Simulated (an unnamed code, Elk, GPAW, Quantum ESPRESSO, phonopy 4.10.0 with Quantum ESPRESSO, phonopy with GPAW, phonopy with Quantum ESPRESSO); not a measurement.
## Na3Li (Fm-3m): frozen phonons in the unit cell

Is this structure of Na3Li (Fm-3m) stable at the zone centre, and do the programs agree?

Calculated with Quantum ESPRESSO 7.5; DFT PBE, scalar-relativistic, plane waves, JTH PAW pseudopotentials (first level).

The structure was built from a prototype and need not be the compound's stable phase.

### Step 1. Starting point

It takes space group Fm-3m (No. 225, cubic). The conventional cell has a = 7.973 Å, b = 7.973 Å, c = 7.973 Å, α = 90.00°, β = 90.00°, γ = 90.00°. Nearest to Li lie 8 Na at 3.45 Å. Nearest to Na lie 8 Na at 3.45 Å. Nearest to Na lie 4 Na at 3.45 Å and 4 Li at 3.45 Å. Farther neighbours are not listed.

### Step 2. A first look

A cheap run with smearing and empty bands tells whether the crystal has a gap, which sets the smearing width and the k meshes later on.

This step: DFT PBE, scalar-relativistic, plane waves, PAW; PAW set soft_1 (unnamed code).

Contents of input.yaml:

```yaml
crystal:
  lattice:
    - [-3.98662197, 0.0, 3.98662197]
    - [0.0, 3.98662197, 3.98662197]
    - [-3.98662197, 3.98662197, 0.0]
  atoms:
    - { symbol: Li, position: [0.0, 0.0, 0.0] }
    - { symbol: Na, position: [0.5, 0.5, 0.5] }
    - { symbol: Na, position: [0.75, 0.75, 0.75] }
    - { symbol: Na, position: [0.25, 0.25, 0.25] }
kpoints:
  mp_grid: { grid: [4, 4, 4] }
hamiltonian:
  xc: pbe
  pseudopotentials: { kind: paw, paw: { folder: soft_1 } }
scf:
  occupations: { method: gaussian, width: 0.1 }
output:
  forces: true
  stress: true
  eigenvalues: true
```

The run is started by

```sh
dft run input.yaml --threads 2 --pin off --max-ram 5120MiB --backend cpu --events-out ev --progress --plain --runs-dir out
```

Numbers of over 12 decimals in the logs are rounded to 6 here.

The program printed:

```text
Engine: dft, x86_64-unknown-linux-gnu
Pseudopotentials: kind: paw
Pseudopotential: Li, paw, valence charge 3, recommended cutoff 420 eV (normal), soft_1/Li.paw
Pseudopotential: Na, paw, valence charge 9, recommended cutoff 420 eV (normal), soft_1/Na.paw
Functional definition: PBE
  parameter kappa = 0.804
  parameter beta = 0.066725
  exchange = pbe_x(kappa = kappa, mu = beta*pi^2/3)
  correlation = pbe_c(beta = beta)
Crystal: 4 atoms, lattice volume = 126.720 Å³
Basis set: ecut = 420 eV, 2445 PW (Γ), exchange–correlation on 80×80×80 points (8 copies of the dense FFT grid, shifted against one another)
Bands: 19, of which v1, the nominal top of the filled ones, is band 15 counted from 1 (14 counted from 0)
Symmetry: 48 space group operations
Space group: Fm-3m (ITA 225), of the structure as read, at distance tolerance 5.0e-5 Å
k-points: 8 of 64
Non-local potential: Li, projectors of the file, l = 0: 3, l = 1: 2, l = 2: 1
[...]
E_smearing   = -0.018938  (= −TS)
  E_closure    = 0.000000  (closes the sum)
  Σ components = -4663.785226   (vs F -4663.785226, Δ=0.00e0)
--- Forces (eV/Å), atoms counted from 1 ---
  atom   1  Li    -0.00000000     0.00000000     0.00000000
  atom   2  Na    -0.00000000    -0.00000000    -0.00000000
  atom   3  Na    -0.00000000     0.00000000    -0.00000000
  atom   4  Na    -0.00000000     0.00000000     0.00000000
  max |Σ_I F_I| component: 2.17e-19 eV/Å
--- Stress (GPa, compression-positive) ---
        0.314496       0.000000      -0.000000
        0.000000       0.314496       0.000000
       -0.000000       0.000000       0.314496
  P = ⅓ Tr σ = 0.3145 GPa (3.145 kbar)
--- Band table (eV; the first three rows and the last of 8) ---
  k-point 0: bands = [... 11 lower, -22.9425, -22.9425, -1.6965, 4.1585, 4.1585, 4.1585, 4.9614, 4.9614]
  k-point 1: bands = [... 11 lower, -22.9436, -22.9436, -1.2624, 2.0628, 3.7651, 3.7651, 5.0798, 5.0798]
  k-point 2: bands = [... 11 lower, -22.9458, -22.9458, -0.0483, 0.0880, 3.6808, 3.6808, 4.3923, 4.3923]
  k-point 7: bands = [... 11 lower, -22.9427, -22.9427, 1.0751, 1.0751, 1.1623, 1.1949, 5.1179, 5.7647]
[key lines of the parts left out:]
SCF converged after 6 iterations
Free energy (F): -4663.785226 eV
Fermi energy:    1.689273 eV
```

Elapsed: 1.8 s, on 2 threads of AMD EPYC 7B13 (Zen 3), shared host; peak memory 0.38 GiB.

Numbers from this step:

```
pressure          : 0.3145 GPa
volume per atom   : 31.68 Å³
gap on the k-mesh : 0 eV
```

No gap opens on this mesh, so smearing is kept; the start stands at 0.31 GPa.

### Step 3. Relaxing the cell, Quantum ESPRESSO PBE

A level has its own equilibrium cell, which is sought here; levels that aren't relaxed below take the first one's cell. Plane waves with JTH PAW potentials: the basis doesn't move with the atoms and converges with the cutoff.

This step: DFT PBE, scalar-relativistic, plane waves, JTH PAW pseudopotentials (Quantum ESPRESSO 7.5).

Contents of relax.py:

```python
import os
import numpy as np
from ase.io import read, write
from ase.calculators.espresso import Espresso, EspressoProfile
from ase.constraints import FixSymmetry
from ase.optimize import BFGS
from ase.filters import FrechetCellFilter

def calculator(label):
    return Espresso(profile=EspressoProfile(command='mpirun -n 2 pw.x -nk 2', pseudo_dir=os.path.abspath('pseudo')), directory=label,
                    pseudopotentials={'Li': 'Li.upf', 'Na': 'Na.upf'}, kpts=(10, 10, 10),
                    input_data=dict(ecutwfc=68.0, ecutrho=340.0, occupations='smearing', smearing='fd', degauss=0.00735, conv_thr=1e-10,
                                    mixing_beta=0.7, electron_maxstep=200, tprnfor=True, tstress=True))

atoms = read('POSCAR')
atoms.set_constraint(FixSymmetry(atoms, symprec=1e-3))
atoms.calc = calculator('relax')
opt = BFGS(FrechetCellFilter(atoms), trajectory='relax.traj')
if not opt.run(fmax=0.002, steps=80):
    raise RuntimeError('relaxation not converged')
print('cell', atoms.cell.cellpar().round(4), 'volume per atom', round(atoms.get_volume() / len(atoms), 4))
```

Contents of POSCAR:

```
Li Na
 1.0000000000000000
    -3.9866219699999998    0.0000000000000000    3.9866219699999998
     0.0000000000000000    3.9866219699999998    3.9866219699999998
    -3.9866219699999998    3.9866219699999998    0.0000000000000000
 Li  Na 
   1   3
Direct
 -0.0000000000000000  0.0000000000000000 -0.0000000000000000
  0.5000000000000000  0.5000000000000000  0.5000000000000000
  0.7500000000000000  0.7500000000000000  0.7500000000000000
  0.2500000000000000  0.2500000000000000  0.2500000000000000
```

The run is started by

```sh
python relax.py
```

The program printed:

```text
[clock times left out]
Step          Energy          fmax
BFGS:    0    -4663.873241        0.066086
BFGS:    1    -4663.873430        0.064765
BFGS:    2    -4663.878494        0.000874
cell [ 5.7049  5.7049  5.7049 60.     60.     60.    ] volume per atom 32.8221
```

Step by step:

```
step  energy less that of the first step (eV)  volume (Å³)
   1                                   0.0000       126.72
   2                                  -0.0002       126.81
   3                                  -0.0053       131.29
```

| conventional cell, symmetrised | before | after | change |
| --- | --- | --- | --- |
| a (Å) | 7.973 | 8.068 | +1.2 % |
| b (Å) | 7.973 | 8.068 | +1.2 % |
| c (Å) | 7.973 | 8.068 | +1.2 % |
| volume (Å³/atom) | 31.68 | 32.82 | +3.6 % |

Final coordinates:

```
Li Na
1.0
    -4.03396    0.00000    4.03396
     0.00000    4.03396    4.03396
    -4.03396    4.03396    0.00000
Li Na
1 3
Direct
  0.00000 0.00000 0.00000
  0.50000 0.50000 0.50000
  0.75000 0.75000 0.75000
  0.25000 0.25000 0.25000
```

Worked out from the results:

- volume per atom: 32.82 Å³

The cutoff is raised for this step, since the stress converges more slowly than the forces and a low one would shrink the cell.

### Step 4. Displaced cells, Quantum ESPRESSO PBE (own cell)

At the zone centre all cells move alike, so single atoms of the unit cell are moved, by 0.01 Å along the few directions that symmetry leaves unlike.

Contents of forces.py:

```python
import os
import numpy as np
from ase.io import read, write
from ase.calculators.espresso import Espresso, EspressoProfile
from glob import glob

def calculator(label):
    return Espresso(profile=EspressoProfile(command='mpirun -n 2 pw.x -nk 2', pseudo_dir=os.path.abspath('pseudo')), directory=label,
                    pseudopotentials={'Li': 'Li.upf', 'Na': 'Na.upf'}, kpts=(10, 10, 10),
                    input_data=dict(ecutwfc=50.0, ecutrho=250.0, occupations='smearing', smearing='fd', degauss=0.00735, conv_thr=1e-10,
                                    mixing_beta=0.7, electron_maxstep=200, tprnfor=True, tstress=False))

forces = []
for name in sorted(glob('POSCAR-*')):
    atoms = read(name, format='vasp')
    atoms.calc = calculator(name.replace('POSCAR', 'disp'))
    forces.append(atoms.get_forces())
    print(name, 'energy', round(atoms.get_potential_energy(), 6), 'eV  largest force', round(float(abs(forces[-1]).max()), 5), 'eV/A', flush=True)
np.save('forces.npy', np.array(forces))
```

Contents of POSCAR:

```
Li Na
 1.0000000000000000
    -4.0339640000000010    0.0000000000000000    4.0339640000000001
     0.0000000000000000    4.0339640000000010    4.0339639999999992
    -4.0339640000000010    4.0339640000000019    0.0000000000000000
 Li  Na 
   1   3
Direct
 -0.0000000000000000  0.0000000000000000 -0.0000000000000000
  0.5000000000000001  0.5000000000000000  0.4999999999999999
  0.7500000000000000  0.7500000000000000  0.7500000000000000
  0.2500000000000001  0.2500000000000000  0.2499999999999999
```

Contents of displace.py:

```python
import phonopy
from phonopy.interface.calculator import read_crystal_structure, write_supercells_with_displacements

cell, info = read_crystal_structure('POSCAR', interface_mode='vasp')
ph = phonopy.Phonopy(cell, supercell_matrix=[1, 1, 1], primitive_matrix='P')
ph.generate_displacements(distance=0.01)
write_supercells_with_displacements('vasp', ph.supercell, ph.supercells_with_displacements)
ph.save('phonopy_disp.yaml')
print(len(ph.supercells_with_displacements), 'displaced supercells of', len(ph.supercell), 'atoms')
```

The run is started by

```sh
python displace.py
python forces.py
```

The program printed:

```text
POSCAR-001 energy -4663.722912 eV  largest force 0.00473 eV/A
POSCAR-002 energy -4663.722904 eV  largest force 0.00584 eV/A
POSCAR-003 energy -4663.722902 eV  largest force 0.00621 eV/A
```

The largest force components lie between 0.0047 and 0.0062 eV/Å; forces this small want a tight SCF. The forces are taken at 50 Ry, well under the cutoff of the relaxation, so they carry a larger basis error.

### Step 5. Force constants by phonopy, Quantum ESPRESSO PBE (own cell)

Forces over shifts give the constants, symmetry fills in the rest, and the drift of the forces is removed so that the acoustic modes vanish at Γ.

Contents of phonons.py:

```python
import numpy as np
import phonopy

ph = phonopy.load('phonopy_disp.yaml', produce_fc=False, is_nac=False)
f = np.load('forces.npy')
ph.forces = f - f.mean(axis=1, keepdims=True)
ph.produce_force_constants()
ph.symmetrize_force_constants()
ph.run_qpoints([[0, 0, 0]])
print('THz', np.round(ph.qpoints.frequencies[0], 3))
ph.set_irreps([0, 0, 0], degeneracy_tolerance=0.05)
ph.show_irreps()
```

The run is started by

```sh
python phonons.py
```

The program printed:

```text
THz [-0.     0.     0.     3.315  3.315  3.315  3.485  3.485  3.485  5.282
  5.282  5.282]

-------------------------------
  Irreducible representations
-------------------------------
q-point: [0. 0. 0.]
Point group: m-3m
Point group at q-point: m-3m

Original rotation matrices:

     1         2         3         4         5         6
 --------  --------  --------  --------  --------  --------
  1  0  0  -1  0  0   1  1  1  -1 -1 -1   0  1  0   0 -1  0
  0  1  0   0 -1  0   0  0 -1   0  0  1   1  0  0  -1  0  0
  0  0  1   0  0 -1  -1  0  0   1  0  0  -1 -1 -1   1  1  1

     7         8         9        10        11        12
 --------  --------  --------  --------  --------  --------
  0  0 -1   0  0  1   0  0  1   0  0 -1  -1  0  0   1  0  0
  1  1  1  -1 -1 -1  -1 -1 -1   1  1  1   0 -1  0   0  1  0
  0 -1  0   0  1  0   1  0  0  -1  0  0   1  1  1  -1 -1 -1

    13        14        15        16        17        18
 --------  --------  --------  --------  --------  --------
 -1 -1 -1   1  1  1   0 -1  0   0  1  0   0  0  1   0  0 -1
  0  0  1   0  0 -1  -1  0  0   1  0  0   0  1  0   0 -1  0
  0  1  0   0 -1  0   0  0 -1   0  0  1  -1 -1 -1   1  1  1

    19        20        21        22        23        24
 --------  --------  --------  --------  --------  --------
 -1  0  0   1  0  0  -1 -1 -1   1  1  1   0 -1  0   0  1  0
  0  0 -1   0  0  1   1  0  0  -1  0  0   1  1  1  -1 -1 -1
  0 -1  0   0  1  0   0  0  1   0  0 -1  -1  0  0   1  0  0

    25        26        27        28        29        30
 --------  --------  --------  --------  --------  --------
  1  0  0  -1  0  0   1  1  1  -1 -1 -1   0  1  0   0 -1  0
 -1 -1 -1   1  1  1   0 -1  0   0  1  0   0  0  1   0  0 -1
  0  1  0   0 -1  0   0  0 -1   0  0  1   1  0  0  -1  0  0

    31        32        33        34        35        36
 --------  --------  --------  --------  --------  --------
  0  0 -1   0  0  1  -1 -1 -1   1  1  1   0 -1  0   0  1  0
[...]
37        38        39        40        41        42
 --------  --------  --------  --------  --------  --------
[...]
43        44        45        46        47        48
 --------  --------  --------  --------  --------  --------
[...]
Transformation matrix:

-0.500  0.000 -0.500
 0.000  0.500  0.500
 0.500  0.500  0.000

Rotation matrices after transformation matrix:

     E         i        C4        S4       C4^2       sgh
 --------  --------  --------  --------  --------  --------
[...]
C4        S4       C4^2       sgh       C2        sgd
 --------  --------  --------  --------  --------  --------
[...]
C4^2       sgh       C2        sgd       C3        S6
 --------  --------  --------  --------  --------  --------
[...]
C2        sgd       C3        S6        C4        S4
 --------  --------  --------  --------  --------  --------
[...]
C3        S6        C2        sgd       C3        S6
 --------  --------  --------  --------  --------  --------
[...]
C4        S4        C3        S6        C4        S4
 --------  --------  --------  --------  --------  --------
[...]
0  1  0   0 -1  0   0  0  1   0  0 -1   0  0  1   0  0 -1
  1  0  0  -1  0  0   1  0  0  -1  0  0   0 -1  0   0  1  0

    C3        S6        C2        sgd       C3        S6
 --------  --------  --------  --------  --------  --------
  0 -1  0   0  1  0  -1  0  0   1  0  0   0 -1  0   0  1  0
  0  0  1   0  0 -1   0  0  1   0  0 -1   0  0 -1   0  0  1
 -1  0  0   1  0  0   0  1  0   0 -1  0   1  0  0  -1  0  0

    C2        sgd       C3        S6        C4        S4
 --------  --------  --------  --------  --------  --------
 -1  0  0   1  0  0   0  1  0   0 -1  0   1  0  0  -1  0  0
  0  0 -1   0  0  1   0  0 -1   0  0  1   0  0 -1   0  0  1
  0 -1  0   0  1  0  -1  0  0   1  0  0   0  1  0   0 -1  0

Character table:

  1 (  -0.000): T1u
    ( 3,   0.0) ( 3, 180.0) ( 1,   0.0) ( 1, 180.0) ( 1, 180.0) ( 1,   0.0)
    ( 1,   0.0) ( 1, 180.0) ( 1, 180.0) ( 1,   0.0) ( 1, 180.0) ( 1,   0.0)
    ( 1, 180.0) ( 1,   0.0) ( 1, 180.0) ( 1,   0.0) ( 0,   0.0) ( 0,   0.0)
    ( 1, 180.0) ( 1,   0.0) ( 0,   0.0) ( 0,   0.0) ( 1,   0.0) ( 1, 180.0)
    ( 0,   0.0) ( 0,   0.0) ( 1, 180.0) ( 1,   0.0) ( 0,   0.0) ( 0,   0.0)
    ( 1,   0.0) ( 1, 180.0) ( 0,   0.0) ( 0,   0.0) ( 1,   0.0) ( 1, 180.0)
    ( 0,   0.0) ( 0,   0.0) ( 1, 180.0) ( 1,   0.0) ( 0,   0.0) ( 0,   0.0)
    ( 1, 180.0) ( 1,   0.0) ( 0,   0.0) ( 0,   0.0) ( 1,   0.0) ( 1, 180.0)

  4 (   3.315): T2g
    ( 3,   0.0) ( 3,   0.0) ( 1, 180.0) ( 1, 180.0) ( 1, 180.0) ( 1, 180.0)
    ( 1, 180.0) ( 1, 180.0) ( 1, 180.0) ( 1, 180.0) ( 1,   0.0) ( 1,   0.0)
    ( 1, 180.0) ( 1, 180.0) ( 1,   0.0) ( 1,   0.0) ( 0,   0.0) ( 0,   0.0)
    ( 1,   0.0) ( 1,   0.0) ( 0,   0.0) ( 0,   0.0) ( 1, 180.0) ( 1, 180.0)
    ( 0,   0.0) ( 0,   0.0) ( 1,   0.0) ( 1,   0.0) ( 0,   0.0) ( 0,   0.0)
    ( 1, 180.0) ( 1, 180.0) ( 0,   0.0) ( 0,   0.0) ( 1, 180.0) ( 1, 180.0)
    ( 0,   0.0) ( 0,   0.0) ( 1,   0.0) ( 1,   0.0) ( 0,   0.0) ( 0,   0.0)
    ( 1,   0.0) ( 1,   0.0) ( 0,   0.0) ( 0,   0.0) ( 1, 180.0) ( 1, 180.0)

  7 (   3.485): T1u
[...]
10 (   5.282): T1u
    ( 3,   0.0) ( 3, 180.0) ( 1,   0.0) ( 1, 180.0) ( 1, 180.0) ( 1,   0.0)
    ( 1,   0.0) ( 1, 180.0) ( 1, 180.0) ( 1,   0.0) ( 1, 180.0) ( 1,   0.0)
    ( 1, 180.0) ( 1,   0.0) ( 1, 180.0) ( 1,   0.0) ( 0,   0.0) ( 0,   0.0)
    ( 1, 180.0) ( 1,   0.0) ( 0,   0.0) ( 0,   0.0) ( 1,   0.0) ( 1, 180.0)
    ( 0,   0.0) ( 0,   0.0) ( 1, 180.0) ( 1,   0.0) ( 0,   0.0) ( 0,   0.0)
    ( 1,   0.0) ( 1, 180.0) ( 0,   0.0) ( 0,   0.0) ( 1,   0.0) ( 1, 180.0)
    ( 0,   0.0) ( 0,   0.0) ( 1, 180.0) ( 1,   0.0) ( 0,   0.0) ( 0,   0.0)
    ( 1, 180.0) ( 1,   0.0) ( 0,   0.0) ( 0,   0.0) ( 1,   0.0) ( 1, 180.0)
```

Worked out from the results:

```
highest optical zone-centre mode (no LO-TO term) : 176.2 cm⁻¹
lowest optical zone-centre mode                  : 110.6 cm⁻¹
```

No LO-TO term; unit eigenvectors of the mass-weighted matrix. The modes at Γ (shares of kinetic energy by element, %):

```
mode  frequency (cm⁻¹)  symmetry  Li %  Na %
   1               0.0       T1u     9    91
   2               0.0       T1u     9    91
   3               0.0       T1u     9    91
   4             110.6       T2g     0   100
   5             110.6       T2g     0   100
   6             110.6       T2g     0   100
   7             116.2       T1u    11    89
   8             116.2       T1u    11    89
   9             116.2       T1u    11    89
  10             176.2       T1u    80    20
  11             176.2       T1u    80    20
  12             176.2       T1u    80    20
```

Displacements in mode 4 (110.6 cm⁻¹), the largest set to 1:
```
Li1  0.00  0.00  0.00
Na2  0.00  0.00  0.00
Na3  0.36 -0.17 -1.00
Na4 -0.36  0.17  1.00
```

Displacements in mode 9 (116.2 cm⁻¹), the largest set to 1:
```
Li1 -0.01  0.32 -0.73
Na2  0.01 -0.44  1.00
Na3  0.00  0.17 -0.39
Na4  0.00  0.17 -0.39
```

The lowest optical mode at Γ lies at 111 cm⁻¹.

### Step 6. Forces on displaced atoms, GPAW PBE

Plane waves don't move with the atoms and converge with the cutoff; the PAW setups add fixed atomic parts.

This step: DFT PBE, scalar-relativistic, plane waves, GPAW PAW setups (GPAW 26.7.0).

Contents of forces.py:

```python
import os
import numpy as np
from ase.io import read, write
from gpaw import GPAW, PW, FermiDirac
from glob import glob
from ase.parallel import parprint, world

def calculator(label):
    return GPAW(mode=PW(650), xc='PBE', kpts={'size': (10, 10, 10), 'gamma': True}, occupations=FermiDirac(0.1),
                convergence={'forces': 1e-4, 'density': 1e-7}, maxiter=200, txt=label + '.txt')

forces = []
for name in sorted(glob('POSCAR-*')):
    atoms = read(name, format='vasp')
    atoms.calc = calculator(name.replace('POSCAR', 'disp'))
    forces.append(atoms.get_forces())
    parprint(name, 'energy', round(atoms.get_potential_energy(), 6), 'eV  largest force', round(float(abs(forces[-1]).max()), 5), 'eV/A', flush=True)
if world.rank == 0:
    np.save('forces.npy', np.array(forces))
```

POSCAR is that of step 4.

displace.py is that of step 4.

The run is started by

```sh
python displace.py
mpirun -n 2 gpaw python forces.py
```

The program printed:

```text
POSCAR-001 energy -5.721816 eV  largest force 0.00474 eV/A
POSCAR-002 energy -5.721805 eV  largest force 0.0062 eV/A
POSCAR-003 energy -5.721804 eV  largest force 0.00635 eV/A
```

Worked out from the results:

```
net force left over, by displaced cell : 0, 0, 0 eV/Å
```

The largest force components lie between 0.0047 and 0.0063 eV/Å; forces this small want a tight SCF.

[end of part 1 of 2]

[Host names and launcher messages were left out of these logs when they were recorded.]

[Logs are printed without paths, hosts, clocks, repeated set-up lines and the standing remarks that a program may print on its own settings, such as how far it seeks lower states.]

[Hosts, paths, dates, database ids (printed as entryN), source tags and the programs' standing remarks are cut or masked in the printed files.]
